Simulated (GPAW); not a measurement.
# Calculated records

```json
{"subject": "Work function of Cl-GaAs-Cl chair monolayer at several levels", "lattice_ang": [[4.203, 0.0, 0.0], [-2.1015, 3.6399, 0.0], [0.0, 0.0, 19.1044]], "atoms": [["Cl", 0.6667, 0.3333, 0.3664], ["As", 0.6667, 0.3333, 0.4814], ["Ga", 0.3333, 0.6667, 0.5192], ["Cl", 0.3333, 0.6667, 0.6336]], "method": "GPAW, PAW setups; slab in vacuum (and 2 further levels or steps)", "program": "GPAW 26.7.0", "settings_of_one_run": "mode pw, cutoff 400 eV, PBE, k mesh (9, 9), fermi-dirac smearing, smearing width 0.05 eV, nbands 200, dipole on, probe 4.8 Å, vac 7 Å", "cost": "10 runs, 8.3 min in all on 1 thread of Intel Xeon Platinum 8488C (Sapphire Rapids), shared host (the runs of this entry)", "notes": "The levels nearest the Fermi level on the mesh lie 0.705 eV apart, so the slab is gapped there: the smearing puts the Fermi level inside the gap, and from either face the ionisation energy is the work function plus 0.38 eV. Both are Kohn-Sham levels on the mesh, and semilocal gaps are too small, so the affinity tends to come out too large and the ionisation energy too small. Work functions of a gapped slab move with the place of the Fermi level in the gap; over the runs without a planted fault the highest filled level on the mesh lies 6.78 (lcao) to 7.52 eV (vdW-DF2) under the upper vacuum level. The relaxation of atoms and cell ran in a fully periodic cell without the dipole layer, so the atoms of this polar layer felt a small spurious field. The layer’s cell and atoms come from the relaxation; spin-orbit coupling and temperature are left out.", "results": {"work_function_upper_and_lower_face_fermi_level_placed_in_the_gap_by_the_smearing": "6.778 and 5.766 eV", "ionisation_energy_from_the_upper_face_highest_filled_level_on_the_mesh": "7.16 eV", "electron_affinity_from_the_upper_face_lowest_empty_kohn_sham_level_on_the_mesh": "6.45 eV", "dipole_along_the_normal": "-0.0857 e Å"}}
```

[Logs are printed without paths, hosts, clocks, repeated set-up lines and the standing remarks that a program may print on its own settings, such as how far it seeks lower states.]

[Hosts, paths, dates, database ids (printed as entryN), source tags and the programs' standing remarks are cut or masked in the printed files.]
